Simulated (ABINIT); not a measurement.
# Sn2TeSe (P4mm): from the cell to the phonon bands

How does Sn2TeSe (P4mm) vibrate, and is this structure a minimum?

Method: DFT LDA, scalar-relativistic, plane waves, HGH norm-conserving pseudopotentials, in ABINIT 10.8.3.

The structure was built from a prototype and need not be the compound's stable phase.

### Step 1. The starting structure

Symmetry: P4mm, No. 99, tetragonal system. The conventional cell has a = 4.398 Å, b = 4.398 Å, c = 11.279 Å, α = 90.00°, β = 90.00°, γ = 90.00°. Nearest to Sn lie 1 Te at 2.75 Å and 4 Se at 3.11 Å. Nearest to Sn lie 1 Se at 2.75 Å and 4 Te at 3.11 Å. Nearest to Te lie 5 Sn at 2.75 to 3.11 Å. Se has 5 Sn at 2.75 to 3.11 Å nearest. Farther neighbours and most contacts between anions are not listed.

### Step 2. A probe with smearing

A first run with smearing and empty bands tells whether the crystal has a gap, which decides between fixed occupations and smearing later on.

File probe.abi:

```
# ground state
tolvrs 1.0d-08
prtden 1
prtwf 1
prtpot 1

# basis, mesh and filling
ecut 20.0
ixc 7
ngkpt 4 4 2
nshiftk 1
shiftk 0.0 0.0 0.0
istwfk *1
occopt 7
tsmear 0.005
nband 17
nstep 100
diemac 9.0
prtebands 0
prtgsr 0
useylm 1

# cell and atoms
acell 3*1.0 Angstrom
rprim 
    4.39773 0.0 0.0
    0.0 4.39773 0.0
    0.0 0.0 11.27898
ntypat 3
znucl 50 52 34
natom 4
typat 1 1 2 3
xred 
    0.5 0.0 0.3722291100
    0.0 0.5 0.6277708900
    0.5 0.0 0.6160394900
    0.0 0.5 0.3839605100
pp_dirpath "./pseudo"
pseudos "Sn.hgh, Te.hgh, Se.hgh"
```

Command:

```console
OMP_NUM_THREADS=1 mpirun -n 4 abinit probe.abi > probe.log
```

Numbers of over 12 decimals in the logs are rounded to 6 here.

probe.abo, the main output file:

```text
[banners, grids, parts of the stress and lines that vanish by symmetry left out]
- input  file    -> probe.abi
- output file    -> probe.abo
- root for input  files -> probei
[...]
Symmetries : space group P4 m m (# 99); Bravais tP (primitive tetrag.)
[...]
mpw =        6322          nfft =      116640          nkpt =          12
[...]
== DATASET  1 ==================================================================
[...]
cutoff_energies: {ecut:  20.0, pawecutdg:  -1.0, }
[...]
Exchange-correlation functional for the present dataset will be:
  LDA: Perdew-Wang 92 LSD fit to Ceperley-Alder data - ixc=7
[...]
ETOT  1  -24.852029322049    -2.485E+01 1.690E-02 3.475E+02
 ETOT  2  -24.891048652659    -3.902E-02 5.848E-03 1.430E+02
 ETOT  3  -24.899001472191    -7.953E-03 5.720E-04 4.515E+01
 ETOT  4  -24.900194484383    -1.193E-03 7.434E-04 1.431E+01
 ETOT  5  -24.900358996380    -1.645E-04 4.701E-04 2.304E+00
[...]
ETOT 13  -24.900387917893    -6.246E-12 4.760E-05 1.405E-08
 ETOT 14  -24.900387917895    -1.851E-12 4.133E-05 6.123E-10
 At SCF step   14       vres2   =  6.12E-10 < tolvrs=  1.00E-08 =>converged.
[...]
sigma(1 1)=  4.72645916E-05  sigma(3 2)=  0.00000000E+00
  sigma(2 2)=  4.72645916E-05  sigma(3 1)=  0.00000000E+00
  sigma(3 3)=  1.18806290E-05  sigma(2 1)=  0.00000000E+00
[...]
convergence: {deltae: -1.851E-12, res2:  6.123E-10, residm:  4.133E-05, diffor: null, }
etotal    :  -2.49003879E+01
[...]
sigma(1 1)=  4.72645916E-05  sigma(3 2)=  0.00000000E+00
  sigma(2 2)=  4.72645916E-05  sigma(3 1)=  0.00000000E+00
  sigma(3 3)=  1.18806290E-05  sigma(2 1)=  0.00000000E+00
[...]
- sigma(1 1)=  1.39057229E+00  sigma(3 2)=  0.00000000E+00
- sigma(2 2)=  1.39057229E+00  sigma(3 1)=  0.00000000E+00
- sigma(3 3)=  3.49540173E-01  sigma(2 1)=  0.00000000E+00
[...]
fcart     -0.0000000000E+00 -0.0000000000E+00 -8.8236766438E-03
           strten      4.7264591615E-05  4.7264591615E-05  1.1880628985E-05
================================================================================

[key lines of the parts left out:]
pressure_GPa:  -1.0436E+00
```

Run time: 13 s. Hardware: 4 MPI ranks of Arm Neoverse V2, shared host; 52 s of CPU time.

Numbers from this step:

```yaml
volume_per_atom: 54.53 Å³
pressure: -1.044 GPa
gap_on_the_k_mesh: 1.416 eV
```

A gap of 1.4 eV opens on this mesh, so the crystal is taken as an insulator; the printed pressure holds the stress of the finite basis too.

### Step 3. Rough relaxation

The typed start is rough, so a first relaxation with smearing and loose thresholds takes it towards rest cheaply.

File prerelax.abi:

```
# relaxation
ionmov 2
optcell 2
dilatmx 1.15
chkdilatmx 0
ntime 40
tolmxf 3.0d-04
tolvrs 1.0d-10
prtwf 0
prtden 0
chksymtnons 0

# basis, mesh and filling
ecut 21.0
ecutsm 3.0
ixc 7
ngkpt 4 4 2
nshiftk 1
shiftk 0.0 0.0 0.0
istwfk *1
occopt 7
tsmear 0.005
nband 17
nstep 100
diemac 9.0
prtebands 0
prtgsr 0
useylm 1

# cell and atoms
acell 3*1.0 Angstrom
rprim 
    4.39773 0.0 0.0
    0.0 4.39773 0.0
    0.0 0.0 11.27898
ntypat 3
znucl 50 52 34
natom 4
typat 1 1 2 3
xred 
    0.5 0.0 0.3722291100
    0.0 0.5 0.6277708900
    0.5 0.0 0.6160394900
    0.0 0.5 0.3839605100
pp_dirpath "./pseudo"
pseudos "Sn.hgh, Te.hgh, Se.hgh"
```

Command:

```console
OMP_NUM_THREADS=1 mpirun -n 4 abinit prerelax.abi > prerelax.log
```

prerelax.abo, the main output file:

```text
[banners, grids, parts of the stress and lines that vanish by symmetry left out]
- input  file    -> prerelax.abi
- output file    -> prerelax.abo
- root for input  files -> prerelaxi
[...]
Symmetries : space group P4 m m (# 99); Bravais tP (primitive tetrag.)
[...]
mpw =       10352          nfft =      172800          nkpt =          12
[...]
== DATASET  1 ==================================================================
[...]
cutoff_energies: {ecut:  21.0, pawecutdg:  -1.0, }
[...]
Exchange-correlation functional for the present dataset will be:
  LDA: Perdew-Wang 92 LSD fit to Ceperley-Alder data - ixc=7
[...]
ETOT  1  -24.850048811235    -2.485E+01 1.619E-02 5.493E+02
 ETOT  2  -24.888657839348    -3.861E-02 3.914E-03 2.455E+02
 ETOT  3  -24.898723792016    -1.007E-02 1.474E-03 6.544E+01
 ETOT  4  -24.899835653640    -1.112E-03 9.976E-04 2.195E+01
[...]
ETOT 13  -24.905520336159     6.786E-13 1.532E-08 3.692E-11
 At SCF step   13       vres2   =  3.69E-11 < tolvrs=  1.00E-10 =>converged.
[...]
sigma(1 1)= -7.11140963E-07  sigma(3 2)=  0.00000000E+00
  sigma(2 2)= -7.11140963E-07  sigma(3 1)=  0.00000000E+00
  sigma(3 3)=  2.15065905E-07  sigma(2 1)=  0.00000000E+00
[...]
convergence: {deltae:  6.786E-13, res2:  3.692E-11, residm:  1.532E-08, diffor: null, }
etotal    :  -2.49055203E+01
[...]
At Broyd/MD step  11, gradients are converged :
[...]
sigma(1 1)= -7.11140963E-07  sigma(3 2)=  0.00000000E+00
  sigma(2 2)= -7.11140963E-07  sigma(3 1)=  0.00000000E+00
  sigma(3 3)=  2.15065905E-07  sigma(2 1)=  0.00000000E+00
[...]
- sigma(1 1)= -2.09224895E-02  sigma(3 2)=  0.00000000E+00
- sigma(2 2)= -2.09224895E-02  sigma(3 1)=  0.00000000E+00
- sigma(3 3)=  6.32745738E-03  sigma(2 1)=  0.00000000E+00
[...]
fcart     -0.0000000000E+00 -0.0000000000E+00  1.6302092486E-04
           strten     -7.1114096276E-07 -7.1114096276E-07  2.1506590508E-07
================================================================================

[key lines of the parts left out:]
pressure_GPa:   1.1839E-02
Total energy (etotal) [Ha]= -2.49055203361586E+01
```

Run time: 3.8 min. Hardware: 4 MPI ranks; 15 min of CPU time.

Step by step:

| step | energy less that of the first step (eV) | largest force (eV/Å) | volume (Å³) |
| --- | --- | --- | --- |
| 1 | 0.0000 | 0.7449 | 218.14 |
| 2 | -0.0182 | 0.6851 | 217.59 |
| 3 | -0.0921 | 0.2627 | 212.70 |
| 4 | -0.0939 | 0.2621 | 212.43 |
| 5 | -0.1161 | 0.1759 | 206.91 |
| 6 | -0.1178 | 0.1784 | 206.99 |
| 7 | -0.1412 | 0.2822 | 208.65 |
| 8 | -0.1456 | 0.1996 | 209.30 |
| 9 | -0.1482 | 0.0938 | 209.64 |
| 10 | -0.1485 | 0.0795 | 209.50 |
| 11 | -0.1492 | 0.0084 | 209.23 |

| conventional cell, symmetrised | before | after | change |
| --- | --- | --- | --- |
| a (Å) | 4.398 | 4.311 | -2.0 % |
| b (Å) | 4.398 | 4.311 | -2.0 % |

The atoms that moved most (Å, along periodic axes as changes of fractional coordinates times the final cell, across vacuum about the mean position):

| atom | dx | dy | dz | length |
| --- | --- | --- | --- | --- |
| Sn2 | 0.000 | 0.000 | -0.219 | 0.219 |
| Te3 | 0.000 | 0.000 | 0.217 | 0.217 |
| Sn1 | 0.000 | 0.000 | 0.099 | 0.099 |
| Se4 | 0.000 | 0.000 | -0.097 | 0.097 |

Final coordinates:

```xyz
4
Lattice="4.3111 0.0000 0.0000 0.0000 4.3111 0.0000 0.0000 0.0000 11.2576" Properties=species:S:1:pos:R:3
Sn    2.1555    0.0000    4.2866
Sn    0.0000    2.1555    6.8508
Te    2.1555    0.0000    7.1550
Se    0.0000    2.1555    4.2228
```

Read from the output:

| Item | Value |
| --- | --- |
| volume per atom | 52.31 Å³ |
| pressure | 0.01184 GPa |
| gap on the k-mesh | 1.297 eV |

The volume changes by -4.1 % in this run and stands -4.1 % from the first cell.

### Step 4. Relaxing the cell and atoms

The harmonic expansion needs vanishing forces, and a free crystal bears no stress, so cell and atoms are brought to rest. Stress is more sensitive to the basis than forces are: the last 3 Ha under the cutoff are smoothed with ecutsm, and the cutoff is raised above that of the later runs.

File relax.abi:

```
# relaxation
ionmov 2
optcell 2
dilatmx 1.08
ntime 40
tolmxf 1.0d-05
tolvrs 1.0d-14
prtwf 0
prtden 0
chksymtnons 0

# basis, mesh and filling
ecut 26.0
ecutsm 3.0
ixc 7
ngkpt 6 6 2
nshiftk 1
shiftk 0.0 0.0 0.0
istwfk *1
occopt 1
nband 10
nstep 100
diemac 9.0
prtebands 0
prtgsr 0
useylm 1

# cell and atoms
acell 3*1.0 Angstrom
rprim 
    4.31106369 0.0 0.0
    0.0 4.31106369 0.0
    0.0 0.0 11.2575994
ntypat 3
znucl 50 52 34
natom 4
typat 1 1 2 3
xred 
    0.5 0.0 0.3807731525
    0.0 0.5 0.6085493531
    0.5 0.0 0.6355692010
    0.0 0.5 0.3751082934
pp_dirpath "./pseudo"
pseudos "Sn.hgh, Te.hgh, Se.hgh"
```

Command:

```console
OMP_NUM_THREADS=1 mpirun -n 4 abinit relax.abi > relax.log
```

relax.abo, the main output file:

```text
[banners, grids, parts of the stress and lines that vanish by symmetry left out]
- input  file    -> relax.abi
- output file    -> relax.abo
- root for input  files -> relaxi
[...]
Symmetries : space group P4 m m (# 99); Bravais tP (primitive tetrag.)
[...]
mpw =       11312          nfft =      218700          nkpt =          20
[...]
== DATASET  1 ==================================================================
[...]
cutoff_energies: {ecut:  26.0, pawecutdg:  -1.0, }
[...]
Exchange-correlation functional for the present dataset will be:
  LDA: Perdew-Wang 92 LSD fit to Ceperley-Alder data - ixc=7
[...]
ETOT  1  -24.827918131368    -2.483E+01 2.922E-02 4.160E+02
 ETOT  2  -24.899000191434    -7.108E-02 1.027E-02 2.469E+02
 ETOT  3  -24.905185329309    -6.185E-03 8.345E-04 6.823E+01
 ETOT  4  -24.905907211974    -7.219E-04 8.765E-05 2.780E+01
 ETOT  5  -24.906088747325    -1.815E-04 8.515E-06 5.484E+00
[...]
At SCF step   19       vres2   =  5.43E-15 < tolvrs=  1.00E-14 =>converged.
[...]
sigma(1 1)= -5.14542760E-06  sigma(3 2)=  0.00000000E+00
  sigma(2 2)= -5.14542760E-06  sigma(3 1)=  0.00000000E+00
  sigma(3 3)= -1.24316913E-05  sigma(2 1)=  0.00000000E+00
[...]
convergence: {deltae: -2.423E-12, res2:  5.428E-15, residm:  2.911E-17, diffor: null, }
etotal    :  -2.49061414E+01
[...]
ETOT  1  -24.906127717309    -2.491E+01 4.414E-08 1.682E+00
[...]
At SCF step   16       vres2   =  3.40E-15 < tolvrs=  1.00E-14 =>converged.
[...]
sigma(1 1)= -4.48634632E-06  sigma(3 2)=  0.00000000E+00
  sigma(2 2)= -4.48634632E-06  sigma(3 1)=  0.00000000E+00
  sigma(3 3)= -1.02567165E-05  sigma(2 1)=  0.00000000E+00
[...]
convergence: {deltae:  1.116E-12, res2:  3.401E-15, residm:  1.048E-19, diffor: null, }
etotal    :  -2.49061637E+01
[...]
ETOT  1  -24.905299104281    -2.491E+01 1.040E-06 4.303E+01
[...]
At SCF step   18       vres2   =  5.16E-15 < tolvrs=  1.00E-14 =>converged.
[...]
sigma(1 1)= -1.15256448E-06  sigma(3 2)=  0.00000000E+00
  sigma(2 2)= -1.15256448E-06  sigma(3 1)=  0.00000000E+00
  sigma(3 3)=  1.33968481E-07  sigma(2 1)=  0.00000000E+00
[...]
convergence: {deltae:  3.944E-13, res2:  5.165E-15, residm:  4.427E-20, diffor: null, }
etotal    :  -2.49062151E+01
[...]
ETOT  1  -24.906213319910    -2.491E+01 2.142E-09 9.968E-02
[...]
At SCF step   17       vres2   =  4.36E-16 < tolvrs=  1.00E-14 =>converged.
[...]
sigma(1 1)= -9.65330846E-07  sigma(3 2)=  0.00000000E+00
  sigma(2 2)= -9.65330846E-07  sigma(3 1)=  0.00000000E+00
  sigma(3 3)=  4.59339386E-07  sigma(2 1)=  0.00000000E+00
[...]
convergence: {deltae: -2.693E-12, res2:  4.359E-16, residm:  1.920E-20, diffor: null, }
etotal    :  -2.49062153E+01
[...]
ETOT  1  -24.906211503130    -2.491E+01 4.280E-09 2.172E-01
[...]
sigma(1 1)= -6.53655269E-07  sigma(3 2)=  0.00000000E+00
  sigma(2 2)= -6.53655269E-07  sigma(3 1)=  0.00000000E+00
[...]
convergence: {deltae:  8.633E-13, res2:  1.517E-15, residm:  3.157E-21, diffor: null, }
etotal    :  -2.49062156E+01
[...]
ETOT  1  -24.906208156004    -2.491E+01 2.003E-09 4.351E-01
[...]
convergence: {deltae: -1.524E-12, res2:  2.703E-15, residm:  7.685E-20, diffor: null, }
etotal    :  -2.49062160E+01
[...]
ETOT  1  -24.906213275543    -2.491E+01 3.442E-09 1.779E-01
[...]
convergence: {deltae:  5.471E-13, res2:  1.562E-15, residm:  8.512E-20, diffor: null, }
etotal    :  -2.49062163E+01
[...]
ETOT  1  -24.906216311478    -2.491E+01 1.971E-08 2.852E-03
[...]
convergence: {deltae: -1.446E-12, res2:  1.295E-15, residm:  8.330E-20, diffor: null, }
etotal    :  -2.49062164E+01
[...]
ETOT  1  -24.906216131765    -2.491E+01 4.825E-03 1.480E-02
[...]
convergence: {deltae: -2.998E-12, res2:  6.710E-15, residm:  3.479E-18, diffor: null, }
etotal    :  -2.49062165E+01
[...]
ETOT  1  -24.906215887359    -2.491E+01 7.116E-06 2.828E-02
[...]
convergence: {deltae:  1.023E-12, res2:  3.272E-15, residm:  1.657E-19, diffor: null, }
etotal    :  -2.49062165E+01
[...]
ETOT  1  -24.906214772448    -2.491E+01 4.709E-03 8.026E-02
[...]
convergence: {deltae:  2.380E-12, res2:  6.849E-16, residm:  2.350E-21, diffor: null, }
etotal    :  -2.49062166E+01
[...]
ETOT  1  -24.906214359076    -2.491E+01 5.522E-09 9.668E-02
[...]
convergence: {deltae:  1.812E-12, res2:  9.718E-15, residm:  3.708E-20, diffor: null, }
etotal    :  -2.49062167E+01
[...]
ETOT  1  -24.906216265847    -2.491E+01 2.617E-09 1.748E-02
[...]
convergence: {deltae:  2.046E-12, res2:  7.346E-15, residm:  1.998E-19, diffor: null, }
etotal    :  -2.49062168E+01
[...]
ETOT  1  -24.906216737159    -2.491E+01 1.054E-09 5.598E-03
[...]
convergence: {deltae: -3.492E-12, res2:  6.060E-15, residm:  2.304E-19, diffor: null, }
etotal    :  -2.49062168E+01
[...]
ETOT  1  -24.906216752411    -2.491E+01 1.247E-09 3.771E-03
[...]
At SCF step   13       vres2   =  5.65E-15 < tolvrs=  1.00E-14 =>converged.
[...]
sigma(2 2)=  1.37475883E-08  sigma(3 1)=  0.00000000E+00
  sigma(3 3)=  6.07897032E-08  sigma(2 1)=  0.00000000E+00
[...]
convergence: {deltae:  2.444E-12, res2:  5.654E-15, residm:  1.416E-19, diffor: null, }
etotal    :  -2.49062168E+01
[...]
ETOT  1  -24.906216830152    -2.491E+01 5.711E-11 2.207E-04
[...]
ETOT 11  -24.906216835771     7.461E-14 1.110E-18 1.927E-13
 ETOT 12  -24.906216835770     1.020E-12 7.473E-20 8.413E-15
 At SCF step   12       vres2   =  8.41E-15 < tolvrs=  1.00E-14 =>converged.
[...]
sigma(1 1)=  1.85152932E-08  sigma(3 2)=  0.00000000E+00
  sigma(2 2)=  1.85152932E-08  sigma(3 1)=  0.00000000E+00
  sigma(3 3)=  6.59928576E-08  sigma(2 1)=  0.00000000E+00
[...]
convergence: {deltae:  1.020E-12, res2:  8.413E-15, residm:  7.473E-20, diffor: null, }
etotal    :  -2.49062168E+01
[...]
At Broyd/MD step  16, gradients are converged :
[...]
sigma(1 1)=  1.85152932E-08  sigma(3 2)=  0.00000000E+00
  sigma(2 2)=  1.85152932E-08  sigma(3 1)=  0.00000000E+00
  sigma(3 3)=  6.59928576E-08  sigma(2 1)=  0.00000000E+00
[...]
- sigma(1 1)=  5.44738734E-04  sigma(3 2)=  0.00000000E+00
- sigma(2 2)=  5.44738734E-04  sigma(3 1)=  0.00000000E+00
- sigma(3 3)=  1.94157690E-03  sigma(2 1)=  0.00000000E+00
[...]
fcart     -0.0000000000E+00 -0.0000000000E+00  4.5450000518E-06
           strten      1.8515293249E-08  1.8515293249E-08  6.5992857584E-08
================================================================================

[key lines of the parts left out:]
pressure_GPa:  -1.0104E-03
Total energy (etotal) [Ha]= -2.49062168357699E+01
```

Elapsed: 7 min, on 4 MPI ranks.

Relaxation path:

| step | energy less that of the first step (eV) | largest force (eV/Å) | volume (Å³) |
| --- | --- | --- | --- |
| 1 | 0.0000 | 0.1401 | 209.23 |
| 2 | -0.0006 | 0.1169 | 209.37 |
| 3 | -0.0020 | 0.0068 | 210.09 |
| 4 | -0.0020 | 0.0078 | 210.13 |
| 5 | -0.0020 | 0.0081 | 210.18 |
| 6 | -0.0020 | 0.0097 | 210.26 |
| 7 | -0.0020 | 0.0075 | 210.31 |
| 8 | -0.0020 | 0.0040 | 210.32 |
| 9 | -0.0020 | 0.0045 | 210.31 |
| 10 | -0.0020 | 0.0050 | 210.29 |
| 11 | -0.0020 | 0.0060 | 210.27 |
| 12 | -0.0020 | 0.0055 | 210.25 |
| 13 | -0.0021 | 0.0031 | 210.25 |
| 14 | -0.0021 | 0.0013 | 210.26 |
| 15 | -0.0021 | 0.0005 | 210.27 |
| 16 | -0.0021 | 0.0003 | 210.27 |

```
conventional cell, symmetrised  before  after  change
                         a (Å)   4.311  4.318  +0.2 %
                         b (Å)   4.311  4.318  +0.2 %
```

The atoms that moved most (Å, along periodic axes as changes of fractional coordinates times the final cell, across vacuum about the mean position):

```csv
atom,dx,dy,dz,length
Sn2,0.000,0.000,0.014,0.014
Se4,0.000,0.000,-0.009,0.009
Sn1,0.000,0.000,-0.008,0.008
```

Final coordinates:

```xyz
4
Lattice="4.3176 0.0000 0.0000 0.0000 4.3176 0.0000 0.0000 0.0000 11.2796" Properties=species:S:1:pos:R:3
Sn    2.1588    0.0000    4.2900
Sn    0.0000    2.1588    6.8758
Te    2.1588    0.0000    7.1684
Se    0.0000    2.1588    4.2251
```

Numbers from this step:

| Item | Value |
| --- | --- |
| volume per atom | 52.57 Å³ |
| pressure | -0.001010 GPa |

The volume changes by +0.5 % in this run and stands -3.6 % from the first cell.

### Step 5. Ground state

First-order wavefunctions inherit every error of the ground state, hence the very tight tolvrs.

File gs.abi:

```
# ground state
tolvrs 1.0d-16
prtden 1
prtwf 1
prtpot 1

# basis, mesh and filling
ecut 20.0
ixc 7
ngkpt 6 6 2
nshiftk 1
shiftk 0.0 0.0 0.0
istwfk *1
occopt 1
nband 10
nstep 100
diemac 9.0
prtebands 0
prtgsr 0
useylm 1

# cell and atoms
acell 3*1.0 Angstrom
rprim 
    4.317579737 0.0 0.0
    0.0 4.317579737 0.0
    0.0 0.0 11.27960978
ntypat 3
znucl 50 52 34
natom 4
typat 1 1 2 3
xred 
    0.5 0.0 0.3803314186
    0.0 0.5 0.6095754324
    0.5 0.0 0.6355154984
    0.0 0.5 0.3745776506
pp_dirpath "./pseudo"
pseudos "Sn.hgh, Te.hgh, Se.hgh"
```

Command:

```console
OMP_NUM_THREADS=1 mpirun -n 4 abinit gs.abi > gs.log
```

gs.abo, the main output file:

```text
[banners, grids, parts of the stress and lines that vanish by symmetry left out]
- input  file    -> gs.abi
- output file    -> gs.abo
- root for input  files -> gsi
[...]
Symmetries : space group P4 m m (# 99); Bravais tP (primitive tetrag.)
[...]
mpw =        6084          nfft =      116640          nkpt =          20
[...]
== DATASET  1 ==================================================================
[...]
cutoff_energies: {ecut:  20.0, pawecutdg:  -1.0, }
[...]
Exchange-correlation functional for the present dataset will be:
  LDA: Perdew-Wang 92 LSD fit to Ceperley-Alder data - ixc=7
[...]
ETOT  1  -24.832745971407    -2.483E+01 3.842E-02 2.167E+02
 ETOT  2  -24.898781529692    -6.604E-02 1.402E-03 1.315E+02
 ETOT  3  -24.903095159165    -4.314E-03 2.643E-04 3.791E+01
 ETOT  4  -24.903704307486    -6.091E-04 3.303E-05 1.577E+01
 ETOT  5  -24.903884237079    -1.799E-04 3.304E-06 2.241E+00
[...]
ETOT 22  -24.903925057618     8.242E-13 1.489E-20 3.307E-16
 ETOT 23  -24.903925057621    -2.959E-12 3.227E-21 4.521E-17
 At SCF step   23       vres2   =  4.52E-17 < tolvrs=  1.00E-16 =>converged.
[...]
sigma(1 1)=  7.74408631E-06  sigma(3 2)=  0.00000000E+00
  sigma(2 2)=  7.74408631E-06  sigma(3 1)=  0.00000000E+00
  sigma(3 3)=  7.74643337E-06  sigma(2 1)=  0.00000000E+00
[...]
convergence: {deltae: -2.959E-12, res2:  4.521E-17, residm:  3.227E-21, diffor: null, }
etotal    :  -2.49039251E+01
[...]
sigma(1 1)=  7.74408631E-06  sigma(3 2)=  0.00000000E+00
  sigma(2 2)=  7.74408631E-06  sigma(3 1)=  0.00000000E+00
  sigma(3 3)=  7.74643337E-06  sigma(2 1)=  0.00000000E+00
[...]
- sigma(1 1)=  2.27838885E-01  sigma(3 2)=  0.00000000E+00
- sigma(2 2)=  2.27838885E-01  sigma(3 1)=  0.00000000E+00
- sigma(3 3)=  2.27907938E-01  sigma(2 1)=  0.00000000E+00
[...]
fcart     -0.0000000000E+00 -0.0000000000E+00  1.3421674102E-05
           strten      7.7440863067E-06  7.7440863067E-06  7.7464333678E-06
================================================================================

[key lines of the parts left out:]
pressure_GPa:  -2.2786E-01
```

The job ended after 20 s (4 MPI ranks; 79 s of CPU time).

Numbers from this step:

| Item | Value |
| --- | --- |
| pressure | -0.2279 GPa |

The cell stands at -0.23 GPa: the relaxation ran with a smoothed and higher cutoff, and the difference is a stress of the finite basis.

(Part 1 of 4 ends here.)

[Host names and launcher messages were left out of these logs when they were recorded.]

[Logs are printed without paths, hosts, clocks, repeated set-up lines and the standing remarks that a program may print on its own settings, such as how far it seeks lower states.]

[Hosts, paths, dates, database ids (printed as entryN), source tags and the programs' standing remarks are cut or masked in the printed files.]
